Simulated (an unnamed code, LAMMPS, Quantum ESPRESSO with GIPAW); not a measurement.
# Separating shift and quadrupolar coupling in 27Al MQMAS of a model aluminosilicate glass

The model is an aluminosilicate glass of 26 atoms, Si4Al4Sr2O16, relaxed by DFT; shifts by GIPAW (PBE, against aqueous Al3+), field gradients by PAW. The triple-quantum MAS spectrum is simulated at 18.8 T (208.7 MHz, spin 5/2), sheared, with both axes in ppm so that δ_F1 = δ_iso − (10/17) δ_QIS and the centre of gravity δ_F2 = δ_iso + δ_QIS.

| ridge | atoms | δ_F1 (ppm) | δ_F2 (ppm) |
| --- | --- | --- | --- |
| 1 | 1 | 80.11 | 72.64 |
| 2 | 1 | 72.11 | 60.23 |
| 3 | 1 | 63.86 | 47.70 |
| 4 | 1 | 61.54 | 14.80 |

Q: What are the isotropic shift and the quadrupolar product behind each ridge?

δ_iso = (17 δ_F1 + 10 δ_F2) / 27 and δ_QIS = (17/27)(δ_F2 − δ_F1) = −6000 (P_Q/ν0)² ppm, with P_Q = |C_Q| (1 + η²/3)^½.

| ridge | δ_iso (ppm) | P_Q (MHz) | surroundings in the model | mean bond (Å) | bridge angle (°) |
| --- | --- | --- | --- | --- | --- |
| 1 | 77.3 | 5.85 | Al[4] | 1.775 | 127 |
| 2 | 67.7 | 7.37 | Al[4] | 1.768 | 143 |
| 3 | 57.9 | 8.60 | Al[4] | 1.792 | 134 |
| 4 | 44.2 | 14.62 | Al[5] | 1.890 | 112 |

The last columns come from the model and can't be read from the spectrum alone. Sites with P_Q over about 8 MHz are hard to excite and would be weak in a measured spectrum. By surroundings the 27Al shifts are Al[4]: 57.9 to 77.3; Al[5]: 44.2 ppm. The shares of structural units belong to this one small cell, cooled at 20 K/ps, and are not those of a real glass; strain and the lack of motion tend to raise C_Q of tetrahedral and modifier sites. In tests on four oxide crystals this set-up gave field gradients 4 to 9 % above those of a second PAW code at oxygen, and 6 % below at Al in corundum. The k mesh (2×2×2, shifted) is coarse and was not converged for this cell. The reference line of 27Al has a scatter of 4.0 ppm.

Wall times in the study that this comes from, which may hold more runs than are used here (PBE, SrAl2Si2O8, 26 atoms, k-mesh 2×2×2), on shared hosts:

| program | run | cutoff | hardware | wall time |
| --- | --- | --- | --- | --- |
| unnamed code | SCF and fields at the nuclei | 420 eV | 4 threads of Arm Neoverse N1 | 14 s |

Each time is that of one step. Some steps read the files of earlier runs, which need not all be listed here.

[Hosts, paths, dates, database ids (printed as entryN), source tags and the programs' standing remarks are cut or masked in the printed files.]

[Where a shifted k mesh is named, it is that of the shielding runs; field gradients and relaxations by the unnamed code can have run on the unshifted mesh.]

[This study's Quantum ESPRESSO runs used a patched development version (8.0dev).]
